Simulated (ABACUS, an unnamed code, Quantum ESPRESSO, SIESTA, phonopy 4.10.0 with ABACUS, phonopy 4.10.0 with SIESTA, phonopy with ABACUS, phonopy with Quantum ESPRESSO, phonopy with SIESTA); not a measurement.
# KH3Pb (Pm-3m): zone-centre modes from displaced atoms, part 2 of 2

Is this structure of KH3Pb (Pm-3m) stable at the zone centre, and do the programs agree?

Quantum ESPRESSO 7.5; DFT LDA, scalar-relativistic, plane waves, PseudoDojo norm-conserving pseudopotentials (first level; the others are named where they enter).

So far, highest optical zone-centre mode (no LO-TO term) (cm⁻¹): step 5 (from forces to phonons, Quantum ESPRESSO LDA (own cell)) 335.

The structure was built from a prototype and need not be the compound's stable phase.

### Step 6. Displaced cells, ABACUS LDA

Plane waves with PseudoDojo NC potentials: the basis doesn't move with the atoms and converges with the cutoff.

This step: DFT LDA, scalar-relativistic, plane waves, PseudoDojo norm-conserving pseudopotentials (ABACUS 3.10.1).

Contents of forces.py:

```python
import os
import numpy as np
from ase.io import read, write
import re
import subprocess
from ase.calculators.calculator import Calculator, all_changes
from ase.data import atomic_masses, atomic_numbers
from ase.units import Bohr, GPa
from glob import glob

INPUT = """INPUT_PARAMETERS
calculation scf
basis_type pw
dft_functional lda
ecutwfc 64.0
pseudo_dir ../pseudo
smearing_method gauss
smearing_sigma 0.002
scf_thr 1e-10
scf_nmax 200
mixing_type broyden
mixing_beta 0.5
symmetry 1
cal_force 1
cal_stress 0
"""
KPT = "K_POINTS\n0\nGamma\n6 6 6 0 0 0\n"


class Abacus(Calculator):
    implemented_properties = ['energy', 'free_energy', 'forces', 'stress']

    def calculate(self, atoms=None, properties=None, system_changes=all_changes):
        super().calculate(atoms, properties, system_changes)
        a, d = self.atoms, self.directory
        elements = list(dict.fromkeys(a.symbols))
        stru = 'ATOMIC_SPECIES\n' + ''.join(f'{e} {atomic_masses[atomic_numbers[e]]:.4f} {e}.upf\n' for e in elements)
        stru += f'\nLATTICE_CONSTANT\n{1 / Bohr:.10f}\n\nLATTICE_VECTORS\n' + ''.join('%.10f %.10f %.10f\n' % tuple(v) for v in a.cell)
        stru += '\nATOMIC_POSITIONS\nDirect\n'
        for e in elements:
            x = a.get_scaled_positions(wrap=False)[a.symbols == e]
            stru += f'\n{e}\n0.0\n{len(x)}\n' + ''.join('%.10f %.10f %.10f 1 1 1\n' % tuple(v) for v in x)
        os.makedirs(d, exist_ok=True)
        for name, text in (('INPUT', INPUT), ('KPT', KPT), ('STRU', stru)):
            open(f'{d}/{name}', 'w').write(text)
        subprocess.run('abacus > abacus.out', shell=True, cwd=d, check=True)
        log = open(f'{d}/OUT.ABACUS/running_scf.log').read()
        if 'convergence has not been achieved' in log:
            raise RuntimeError('SCF not converged')
        rows = lambda head, n, k: np.array([l.split()[-3:] for l in log.split(head)[-1].split('\n') if len(l.split()) == k and re.search(r'\d\.\d', l)][:n], float)
        self.results['energy'] = self.results['free_energy'] = float(re.findall(r'!FINAL_ETOT_IS\s+(\S+)', log)[-1])
        self.results['forces'] = rows('TOTAL-FORCE (eV/Angstrom)', len(a), 4)
        if 'TOTAL-STRESS' in log:
            self.results['stress'] = -rows('TOTAL-STRESS (KBAR)', 3, 3).flat[[0, 4, 8, 5, 2, 1]] * 0.1 * GPa


def calculator(label):
    return Abacus(directory=label)

forces = []
for name in sorted(glob('POSCAR-*')):
    atoms = read(name, format='vasp')
    atoms.calc = calculator(name.replace('POSCAR', 'disp'))
    forces.append(atoms.get_forces())
    print(name, 'energy', round(atoms.get_potential_energy(), 6), 'eV  largest force', round(float(abs(forces[-1]).max()), 5), 'eV/A', flush=True)
np.save('forces.npy', np.array(forces))
```

Contents of POSCAR:

```
K  Pb H 
 1.0000000000000000
     4.4092135000000008    0.0000000000000000    0.0000000000000000
     0.0000000000000000    4.4092135000000008    0.0000000000000000
     0.0000000000000000    0.0000000000000000    4.4092135000000008
 K   Pb  H  
   1   1   3
Direct
  0.0000000000000000  0.0000000000000000  0.0000000000000000
  0.5000000000000000  0.5000000000000000  0.5000000000000000
  0.5000000000000000  0.5000000000000000  0.0000000000000000
  0.5000000000000000  0.0000000000000000  0.5000000000000000
  0.0000000000000000  0.5000000000000000  0.5000000000000000
```

Contents of displace.py:

```python
import phonopy
from phonopy.interface.calculator import read_crystal_structure, write_supercells_with_displacements

cell, info = read_crystal_structure('POSCAR', interface_mode='vasp')
ph = phonopy.Phonopy(cell, supercell_matrix=[1, 1, 1], primitive_matrix='P')
ph.generate_displacements(distance=0.01)
write_supercells_with_displacements('vasp', ph.supercell, ph.supercells_with_displacements)
ph.save('phonopy_disp.yaml')
print(len(ph.supercells_with_displacements), 'displaced supercells of', len(ph.supercell), 'atoms')
```

Started as:

```sh
$ python displace.py
$ OMP_NUM_THREADS=2 python forces.py
```

What it wrote:

```text
Info: Local MPI proc number: 1,OpenMP thread number: 2,Total thread number: 2,Local thread limit: 128
POSCAR-001 energy -2772.171441 eV  largest force 0.01018 eV/A
Info: Local MPI proc number: 1,OpenMP thread number: 2,Total thread number: 2,Local thread limit: 128
POSCAR-002 energy -2772.171375 eV  largest force 0.01864 eV/A
Info: Local MPI proc number: 1,OpenMP thread number: 2,Total thread number: 2,Local thread limit: 128
POSCAR-003 energy -2772.171578 eV  largest force 0.0241 eV/A
```

Hardware: 2 threads of AMD EPYC 7B13 (Zen 3), shared host.

Numbers from this step:

| Quantity | Value |
| --- | --- |
| net force left over, by displaced cell | 0, 0, 0 eV/Å |

The largest force components lie between 0.010 and 0.024 eV/Å.

### Step 7. From forces to phonons, ABACUS LDA

Contents of phonons.py:

```python
import numpy as np
import phonopy

ph = phonopy.load('phonopy_disp.yaml', produce_fc=False, is_nac=False)
f = np.load('forces.npy')
ph.forces = f - f.mean(axis=1, keepdims=True)
ph.produce_force_constants()
ph.symmetrize_force_constants()
ph.run_qpoints([[0, 0, 0]])
print('THz', np.round(ph.qpoints.frequencies[0], 3))
ph.set_irreps([0, 0, 0], degeneracy_tolerance=0.05)
ph.show_irreps()
```

Started as:

```sh
$ python phonons.py
```

What it wrote:

```text
THz [-29.46  -29.46  -29.46   -2.905  -2.905  -2.905  -0.     -0.     -0.
   1.352   1.352   1.352   9.903   9.903   9.903]

-------------------------------
  Irreducible representations
-------------------------------
q-point: [0. 0. 0.]
Point group: m-3m
Point group at q-point: m-3m

Original rotation matrices:

     1         2         3         4         5         6
 --------  --------  --------  --------  --------  --------
  1  0  0  -1  0  0   0 -1  0   0  1  0  -1  0  0   1  0  0
  0  1  0   0 -1  0   1  0  0  -1  0  0   0 -1  0   0  1  0
  0  0  1   0  0 -1   0  0  1   0  0 -1   0  0  1   0  0 -1

     7         8         9        10        11        12
 --------  --------  --------  --------  --------  --------
  0  1  0   0 -1  0   1  0  0  -1  0  0   0 -1  0   0  1  0
 -1  0  0   1  0  0   0 -1  0   0  1  0  -1  0  0   1  0  0
  0  0  1   0  0 -1   0  0 -1   0  0  1   0  0 -1   0  0  1

    13        14        15        16        17        18
 --------  --------  --------  --------  --------  --------
 -1  0  0   1  0  0   0  1  0   0 -1  0   0  0  1   0  0 -1
  0  1  0   0 -1  0   1  0  0  -1  0  0   1  0  0  -1  0  0
  0  0 -1   0  0  1   0  0 -1   0  0  1   0  1  0   0 -1  0

    19        20        21        22        23        24
 --------  --------  --------  --------  --------  --------
  0  0  1   0  0 -1   0  0  1   0  0 -1   0  0  1   0  0 -1
  0 -1  0   0  1  0  -1  0  0   1  0  0   0  1  0   0 -1  0
  1  0  0  -1  0  0   0 -1  0   0  1  0  -1  0  0   1  0  0

    25        26        27        28        29        30
 --------  --------  --------  --------  --------  --------
  0  0 -1   0  0  1   0  0 -1   0  0  1   0  0 -1   0  0  1
  1  0  0  -1  0  0   0 -1  0   0  1  0  -1  0  0   1  0  0
  0 -1  0   0  1  0  -1  0  0   1  0  0   0  1  0   0 -1  0

    31        32        33        34        35        36
 --------  --------  --------  --------  --------  --------
  0  0 -1   0  0  1   0  1  0   0 -1  0   1  0  0  -1  0  0
[...]
37        38        39        40        41        42
 --------  --------  --------  --------  --------  --------
[...]
43        44        45        46        47        48
 --------  --------  --------  --------  --------  --------
[...]
Transformation matrix:

 1.000  0.000  0.000
 0.000  1.000  0.000
 0.000  0.000  1.000

Rotation matrices after transformation matrix:

     E         i        C4        S4       C4^2       sgh
 --------  --------  --------  --------  --------  --------
[...]
C4        S4       C4^2       sgh       C2        sgd
 --------  --------  --------  --------  --------  --------
[...]
C4^2       sgh       C2        sgd       C3        S6
 --------  --------  --------  --------  --------  --------
[...]
C2        sgd       C3        S6        C4        S4
 --------  --------  --------  --------  --------  --------
[...]
C3        S6        C2        sgd       C3        S6
 --------  --------  --------  --------  --------  --------
[...]
C4        S4        C3        S6        C4        S4
 --------  --------  --------  --------  --------  --------
[...]
0  1  0   0 -1  0   0  0  1   0  0 -1   0  0  1   0  0 -1
  1  0  0  -1  0  0   1  0  0  -1  0  0   0 -1  0   0  1  0

    C3        S6        C2        sgd       C3        S6
 --------  --------  --------  --------  --------  --------
  0 -1  0   0  1  0  -1  0  0   1  0  0   0 -1  0   0  1  0
  0  0  1   0  0 -1   0  0  1   0  0 -1   0  0 -1   0  0  1
 -1  0  0   1  0  0   0  1  0   0 -1  0   1  0  0  -1  0  0

    C2        sgd       C3        S6        C4        S4
 --------  --------  --------  --------  --------  --------
 -1  0  0   1  0  0   0  1  0   0 -1  0   1  0  0  -1  0  0
  0  0 -1   0  0  1   0  0 -1   0  0  1   0  0 -1   0  0  1
  0 -1  0   0  1  0  -1  0  0   1  0  0   0  1  0   0 -1  0

Character table:

  1 ( -29.460): T1u
    ( 3,   0.0) ( 3, 180.0) ( 1,   0.0) ( 1, 180.0) ( 1, 180.0) ( 1,   0.0)
    ( 1,   0.0) ( 1, 180.0) ( 1, 180.0) ( 1,   0.0) ( 1, 180.0) ( 1,   0.0)
    ( 1, 180.0) ( 1,   0.0) ( 1, 180.0) ( 1,   0.0) ( 0,   0.0) ( 0,   0.0)
    ( 1, 180.0) ( 1,   0.0) ( 0,   0.0) ( 0,   0.0) ( 1,   0.0) ( 1, 180.0)
    ( 0,   0.0) ( 0,   0.0) ( 1, 180.0) ( 1,   0.0) ( 0,   0.0) ( 0,   0.0)
    ( 1,   0.0) ( 1, 180.0) ( 0,   0.0) ( 0,   0.0) ( 1,   0.0) ( 1, 180.0)
    ( 0,   0.0) ( 0,   0.0) ( 1, 180.0) ( 1,   0.0) ( 0,   0.0) ( 0,   0.0)
    ( 1, 180.0) ( 1,   0.0) ( 0,   0.0) ( 0,   0.0) ( 1,   0.0) ( 1, 180.0)

  4 (  -2.905): T2u
    ( 3,   0.0) ( 3, 180.0) ( 1, 180.0) ( 1,   0.0) ( 1, 180.0) ( 1,   0.0)
    ( 1, 180.0) ( 1,   0.0) ( 1, 180.0) ( 1,   0.0) ( 1,   0.0) ( 1, 180.0)
    ( 1, 180.0) ( 1,   0.0) ( 1,   0.0) ( 1, 180.0) ( 0,   0.0) ( 0,   0.0)
    ( 1,   0.0) ( 1, 180.0) ( 0,   0.0) ( 0,   0.0) ( 1, 180.0) ( 1,   0.0)
    ( 0,   0.0) ( 0,   0.0) ( 1,   0.0) ( 1, 180.0) ( 0,   0.0) ( 0,   0.0)
    ( 1, 180.0) ( 1,   0.0) ( 0,   0.0) ( 0,   0.0) ( 1, 180.0) ( 1,   0.0)
    ( 0,   0.0) ( 0,   0.0) ( 1,   0.0) ( 1, 180.0) ( 0,   0.0) ( 0,   0.0)
    ( 1,   0.0) ( 1, 180.0) ( 0,   0.0) ( 0,   0.0) ( 1, 180.0) ( 1,   0.0)

  7 (  -0.000): T1u
[...]
10 (   1.352): T1u
[...]
13 (   9.903): T1u
    ( 3,   0.0) ( 3, 180.0) ( 1,   0.0) ( 1, 180.0) ( 1, 180.0) ( 1,   0.0)
    ( 1,   0.0) ( 1, 180.0) ( 1, 180.0) ( 1,   0.0) ( 1, 180.0) ( 1,   0.0)
    ( 1, 180.0) ( 1,   0.0) ( 1, 180.0) ( 1,   0.0) ( 0,   0.0) ( 0,   0.0)
    ( 1, 180.0) ( 1,   0.0) ( 0,   0.0) ( 0,   0.0) ( 1,   0.0) ( 1, 180.0)
    ( 0,   0.0) ( 0,   0.0) ( 1, 180.0) ( 1,   0.0) ( 0,   0.0) ( 0,   0.0)
    ( 1,   0.0) ( 1, 180.0) ( 0,   0.0) ( 0,   0.0) ( 1,   0.0) ( 1, 180.0)
    ( 0,   0.0) ( 0,   0.0) ( 1, 180.0) ( 1,   0.0) ( 0,   0.0) ( 0,   0.0)
    ( 1, 180.0) ( 1,   0.0) ( 0,   0.0) ( 0,   0.0) ( 1,   0.0) ( 1, 180.0)
```

Numbers from this step:

- highest optical zone-centre mode (no LO-TO term): 330.3 cm⁻¹
- lowest optical zone-centre mode: -982.7 cm⁻¹

No LO-TO term; unit eigenvectors of the mass-weighted matrix. The modes at Γ (shares of kinetic energy by element, %) (negative means imaginary):

```tsv
mode	frequency (cm⁻¹)	symmetry	K %	Pb %	H %
1	-982.7	T1u	0	0	100
2	-982.7	T1u	0	0	100
3	-982.7	T1u	0	0	100
4	-96.9	T2u	0	0	100
5	-96.9	T2u	0	0	100
6	-96.9	T2u	0	0	100
7	0.0	T1u	16	83	1
8	0.0	T1u	16	83	1
9	0.0	T1u	16	83	1
10	45.1	T1u	83	14	2
11	45.1	T1u	83	14	2
12	45.1	T1u	83	14	2
13	330.3	T1u	1	2	97
14	330.3	T1u	1	2	97
15	330.3	T1u	1	2	97
```

The highest optical mode goes from 335 cm⁻¹ in the first level to 330 cm⁻¹ in the same cell.

### Step 8. The two compared: Quantum ESPRESSO LDA PseudoDojo 64 (own cell) and ABACUS LDA PseudoDojo 64

Both runs label their modes, so like is set beside like.

Numbers from this step:

| Property | Result |
| --- | --- |
| root-mean-square difference | 6.37 cm⁻¹ |
| largest difference | 11.83 cm⁻¹ |

Optical modes, paired by symmetry label. Frequencies side by side, by row:

```tsv
q (reciprocal lattice)	mode	Quantum ESPRESSO LDA PseudoDojo 64 (own cell) (cm⁻¹)	ABACUS LDA PseudoDojo 64 (cm⁻¹)
0 0 0	1	-982.5	-982.7
0 0 0	2	-982.5	-982.7
0 0 0	3	-982.5	-982.7
0 0 0	4	-85.09	-96.92
0 0 0	5	-85.09	-96.92
0 0 0	6	-85.09	-96.92
0 0 0	10	44.86	45.09
0 0 0	11	44.86	45.09
0 0 0	12	44.86	45.09
0 0 0	13	335	330.3
0 0 0	14	335	330.3
0 0 0	15	335	330.3
```

The largest difference on the solved modes is 11.8 cm⁻¹, 1.2 % of the first level's largest frequency in size, on a mode that goes from 85i to 97i cm⁻¹.

### Step 9. Forces on displaced atoms, SIESTA LDA SZP

Strictly confined atomic orbitals (SZP) keep the basis small; forces then carry an error of the basis and a ripple from the real-space grid.

This step: DFT LDA, numerical atomic orbitals (SZP), PseudoDojo norm-conserving pseudopotentials converted to PSML (SIESTA 5.4.2).

Contents of forces.py:

```python
import os
import numpy as np
from ase.io import read, write
from ase.units import Rydberg
from ase.calculators.siesta import Siesta
from ase.calculators.siesta.parameters import Species
from glob import glob

def calculator(label):
    return Siesta(label='siesta', directory=label, command='mpirun -n 2 siesta < PREFIX.fdf > PREFIX.out', xc='PW92', basis_set='SZP',
                  energy_shift=0.01 * Rydberg, mesh_cutoff=800 * Rydberg, spin='non-polarized', pseudo_path=os.path.abspath('pseudo'), symlink_pseudos=True,
                  species=[Species(symbol=e, basis_set='SZP', pseudopotential=e + '.psml') for e in ['K', 'Pb', 'H']],
                  fdf_arguments={'kgrid.MonkhorstPack': ['6 0 0 0.0', '0 6 0 0.0', '0 0 6 0.0'], 'SCF.DM.Tolerance': 1e-6, 'MaxSCFIterations': 200, 'SCF.MustConverge': True,
                                 'ElectronicTemperature': '0.01 eV', 'SCF.Mixer.Weight': 0.2, 'SCF.Mixer.History': 8, 'Diag.ParallelOverK': True,
                                 'Grid.CellSampling': ['0.5 0.5 0.0', '0.5 0.0 0.5', '0.0 0.5 0.5']})

forces = []
for name in sorted(glob('POSCAR-*')):
    atoms = read(name, format='vasp')
    atoms.calc = calculator(name.replace('POSCAR', 'disp'))
    forces.append(atoms.get_forces())
    print(name, 'energy', round(atoms.get_potential_energy(), 6), 'eV  largest force', round(float(abs(forces[-1]).max()), 5), 'eV/A', flush=True)
np.save('forces.npy', np.array(forces))
```

POSCAR is that of step 6.

displace.py is that of step 6.

Started as:

```sh
$ python displace.py
$ python forces.py
```

What it wrote:

```text
POSCAR-001 energy -2770.553344 eV  largest force 0.00978 eV/A
POSCAR-002 energy -2770.553305 eV  largest force 0.01306 eV/A
POSCAR-003 energy -2770.553433 eV  largest force 0.01775 eV/A
```

Worked out from the results:

```yaml
net_force_left_over_by_displaced_cell: 0, 4.10e-4, 2.30e-4 eV/Å
```

The largest force components lie between 0.0098 and 0.018 eV/Å.

### Step 10. From forces to phonons, SIESTA LDA SZP

phonons.py is that of step 7.

Started as:

```sh
$ python phonons.py
```

What it wrote:

```text
THz [-25.534 -25.534 -25.534  -4.931  -4.931  -4.931  -0.     -0.      0.
   1.753   1.753   1.753   9.918   9.918   9.918]

-------------------------------
  Irreducible representations
-------------------------------
q-point: [0. 0. 0.]
Point group: m-3m
Point group at q-point: m-3m

Original rotation matrices:

     1         2         3         4         5         6
 --------  --------  --------  --------  --------  --------
  1  0  0  -1  0  0   0 -1  0   0  1  0  -1  0  0   1  0  0
  0  1  0   0 -1  0   1  0  0  -1  0  0   0 -1  0   0  1  0
  0  0  1   0  0 -1   0  0  1   0  0 -1   0  0  1   0  0 -1

     7         8         9        10        11        12
 --------  --------  --------  --------  --------  --------
[...]
13        14        15        16        17        18
 --------  --------  --------  --------  --------  --------
[...]
37        38        39        40        41        42
[...]
43        44        45        46        47        48
[...]
Transformation matrix:

 1.000  0.000  0.000
[...]
C2        sgd       C3        S6        C4        S4
[...]
C3        S6        C2        sgd       C3        S6
[...]
C4        S4        C3        S6        C4        S4
[...]
C3        S6        C2        sgd       C3        S6
 --------  --------  --------  --------  --------  --------
[...]
C2        sgd       C3        S6        C4        S4
 --------  --------  --------  --------  --------  --------
[...]
0  0 -1   0  0  1   0  0 -1   0  0  1   0  0 -1   0  0  1
  0 -1  0   0  1  0  -1  0  0   1  0  0   0  1  0   0 -1  0

Character table:

  1 ( -25.534): T1u
    ( 3,   0.0) ( 3, 180.0) ( 1,   0.0) ( 1, 180.0) ( 1, 180.0) ( 1,   0.0)
    ( 1,   0.0) ( 1, 180.0) ( 1, 180.0) ( 1,   0.0) ( 1, 180.0) ( 1,   0.0)
    ( 1, 180.0) ( 1,   0.0) ( 1, 180.0) ( 1,   0.0) ( 0,   0.0) ( 0,   0.0)
[...]
4 (  -4.931): T2u
[...]
7 (  -0.000): T1u
[...]
10 (   1.753): T1u
[...]
13 (   9.918): T1u
[...]
( 0,   0.0) ( 0,   0.0) ( 1, 180.0) ( 1,   0.0) ( 0,   0.0) ( 0,   0.0)
    ( 1, 180.0) ( 1,   0.0) ( 0,   0.0) ( 0,   0.0) ( 1,   0.0) ( 1, 180.0)
```

Numbers from this step:

| Property | Result |
| --- | --- |
| highest optical zone-centre mode (no LO-TO term) | 330.8 cm⁻¹ |
| lowest optical zone-centre mode | -851.7 cm⁻¹ |

No LO-TO term; unit eigenvectors of the mass-weighted matrix. Modes at Γ, with each element's share of the kinetic energy (negative means imaginary):

```tsv
mode	frequency (cm⁻¹)	symmetry	K %	Pb %	H %
1	-851.7	T1u	0	0	100
2	-851.7	T1u	0	0	100
3	-851.7	T1u	0	0	100
4	-164.5	T2u	0	0	100
5	-164.5	T2u	0	0	100
6	-164.5	T2u	0	0	100
7	0.0	T1u	16	83	1
8	0.0	T1u	16	83	1
9	0.0	T1u	16	83	1
10	58.5	T1u	84	15	2
11	58.5	T1u	84	15	2
12	58.5	T1u	84	15	2
13	330.8	T1u	1	2	97
14	330.8	T1u	1	2	97
15	330.8	T1u	1	2	97
```

Displacements in mode 3 (-851.7 cm⁻¹), the largest set to 1:
```
K1   0.00  0.00  0.00
Pb2  0.00  0.00  0.00
H3   0.00 -0.07  1.00
H4   0.00  0.43 -0.17
H5   0.00 -0.07 -0.17
```

Displacements in mode 13 (330.8 cm⁻¹), the largest set to 1:
```
K1   0.00 -0.01  0.02
Pb2  0.00  0.00 -0.02
H3   0.01 -0.26  0.33
H4   0.01 -0.08  1.00
H5   0.00 -0.26  1.00
```

The highest optical mode goes from 335 cm⁻¹ in the first level to 331 cm⁻¹ in the same cell.

### Step 11. The two compared: Quantum ESPRESSO LDA PseudoDojo 64 (own cell) and SIESTA LDA SZP

Worked out from the results:

```
root-mean-square difference : 76.81 cm⁻¹
largest difference          : 130.8 cm⁻¹
```

Optical modes, paired by symmetry label. Frequencies side by side, by row:

```tsv
q (reciprocal lattice)	mode	Quantum ESPRESSO LDA PseudoDojo 64 (own cell) (cm⁻¹)	SIESTA LDA SZP (cm⁻¹)
0 0 0	1	-982.5	-851.7
0 0 0	2	-982.5	-851.7
0 0 0	3	-982.5	-851.7
0 0 0	4	-85.09	-164.5
0 0 0	5	-85.09	-164.5
0 0 0	6	-85.09	-164.5
0 0 0	10	44.86	58.49
0 0 0	11	44.86	58.49
0 0 0	12	44.86	58.49
0 0 0	13	335	330.8
0 0 0	14	335	330.8
0 0 0	15	335	330.8
```

The largest difference on the solved modes is 130.8 cm⁻¹, 13 % of the first level's largest frequency in size, on a mode that goes from 982i to 852i cm⁻¹.

### Step 12. All levels side by side

Results are set side by side.

Optical modes at the zone centre, no LO-TO term. Levels:

```tsv
level	volume (Å³/atom)	highest (cm⁻¹)	median (cm⁻¹)	lowest optical (cm⁻¹)	imaginary modes
Quantum ESPRESSO LDA PseudoDojo 64 (own cell)	17.14	335	-20.1	-982.5	6
ABACUS LDA PseudoDojo 64	17.14	330.3	-25.9	-982.7	6
SIESTA LDA SZP	17.14	330.8	-53	-851.7	6
```

The highest mode spans 330.3 to 335.0 cm⁻¹ over the rows.

### Step 13. What came out

| Item | Value |
| --- | --- |
| space group after relaxation | Pm-3m |
| highest and lowest optical mode, Quantum ESPRESSO LDA PseudoDojo 64 (own cell) | 335 and -982 cm⁻¹ |
| highest and lowest optical mode, ABACUS LDA PseudoDojo 64 | 330 and -983 cm⁻¹ |
| highest and lowest optical mode, SIESTA LDA SZP | 331 and -852 cm⁻¹ |
| highest optical zone-centre mode (no LO-TO term) (first level) | 335.0 cm⁻¹ |

With Quantum ESPRESSO LDA the optical modes of KH3Pb at the zone centre run from 982i to 335 cm⁻¹, so the structure is a saddle point at this level. Without the LO-TO term the highest polar mode is the transverse one. In the first level's cell, ABACUS LDA PseudoDojo 64 misses Quantum ESPRESSO LDA PseudoDojo 64 by 0.65 %, and SIESTA LDA SZP, the farthest, misses it by 7.8 % of its largest frequency in size (root mean square). ABACUS LDA PseudoDojo 64 and SIESTA LDA SZP stand 7.5 % apart by the same measure. Imaginary modes count as negative numbers here; near zero a small change of the force constants moves a frequency far, so these shares overstate differences in soft modes and another measure could rank the levels otherwise. Every level has imaginary modes at the zone centre, so this structure is a saddle point. No LO-TO term was added to the displaced-cell results, so polar modes near Γ lack their splitting. These are harmonic frequencies at zero temperature: anharmonic shifts and linewidths and thermal expansion are left out. Spin-orbit coupling is left out, which can matter for the heavy elements here. The unnamed code's run uses PAW files made for PBE under another functional. The structure is a hypothetical one, built on a prototype.

[Host names and launcher messages were left out of these logs when they were recorded.]

[Logs are printed without paths, hosts, clocks, repeated set-up lines and the standing remarks that a program may print on its own settings, such as how far it seeks lower states.]

[Hosts, paths, dates, database ids (printed as entryN), source tags and the programs' standing remarks are cut or masked in the printed files.]
